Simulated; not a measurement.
Entries from a set of simulations; values are calculated unless marked as measured.

**BaCdBO3F (built on the sites of a database entry of BaZnBO3F): from the cell to its phonons**

The structure is hexagonal, space group P-6 (No. 174). Conventional cell: a = 5.188 Å, b = 5.188 Å, c = 4.419 Å, α = 90.00°, β = 90.00°, γ = 120.00°. Nearest to Ba lie 6 O at 2.80 Å and 3 F at 3.00 Å. Cd has 3 O at 2.20 Å and 2 F at 2.21 Å nearest. Nearest to B lie 3 O at 1.38 Å. O has 1 B at 1.38 Å and 1 Cd at 2.20 Å and 2 Ba at 2.80 Å nearest. Nearest to F lie 2 Cd at 2.21 Å and 3 Ba at 3.00 Å. Farther neighbours and most contacts between anions are not listed.

```yaml
method: DFT PBEsol, scalar-relativistic, plane waves, PAW
program: unnamed code
settings_of_one_run: cutoff 420 eV, 6×6×4 k-mesh, 2×2×2 q-mesh, fixed occupations
cost: 5 runs, 2.6 min in all on 8 threads of Intel Xeon 6975P-C (Granite Rapids), shared host (the runs of this entry)
notes: The structure was built from a prototype and need not be the compound’s stable phase. The program’s warnings: phonon interpolation lacks quadrupole term and vibrations at or below zero. The program warns that the interpolation holds no quadrupole term, so branches close to Γ can be off in this crystal. Spin-orbit coupling is left out, which can matter for the heavy elements here. The starting cell was built on a prototype and not taken from a measurement, so the phase need not exist. With the macroscopic field of the longitudinal modes the top of the zone-centre spectrum lies at 1307 cm⁻¹, against 1225 cm⁻¹ without it. The q mesh stands for a supercell only 8.8 Å across, so branches between the solved wavevectors are rough. These are harmonic frequencies at zero temperature: anharmonic shifts, linewidths and thermal expansion are left out.
space_group_after_relaxation_within_0p01_a: P-6
volume_per_atom: 14.7 Å³
gap_on_the_k_mesh: 2.76 eV
highest_optical_mode_at_the_zone_centre_no_lo_to_term: 1225 cm⁻¹
top_of_the_zone_centre_spectrum_with_the_field: 1307 cm⁻¹
lowest_optical_zone_centre_mode: 54.7 cm⁻¹
mean_high_frequency_dielectric_constant: 3.24
mean_static_dielectric_constant: 22.0
largest_born_charge_third_of_the_trace: 2.71 e
lowest_mode_on_the_q_mesh_acoustic_modes_at_gamma_apart: -71.7 cm⁻¹
highest_frequency_on_the_path_or_at_a_solved_wavevector: 1307 cm⁻¹
imaginary_modes_on_the_2x2x2_q_mesh: yes
```

Modes are clearly imaginary (beyond 10i cm⁻¹) at 2 of the 4 irreducible wavevectors, most at q = (0, -0.5, -0.5) (71.7i cm⁻¹), so this structure is not a minimum of the energy. Without the field, the optical modes at Γ span 55 to 1225 cm⁻¹.

[Logs are printed without paths, hosts, clocks, repeated set-up lines and the standing remarks that a program may print on its own settings, such as how far it seeks lower states.]

[Hosts, paths, dates, database ids (printed as entryN), source tags and the programs' standing remarks are cut or masked in the printed files.]
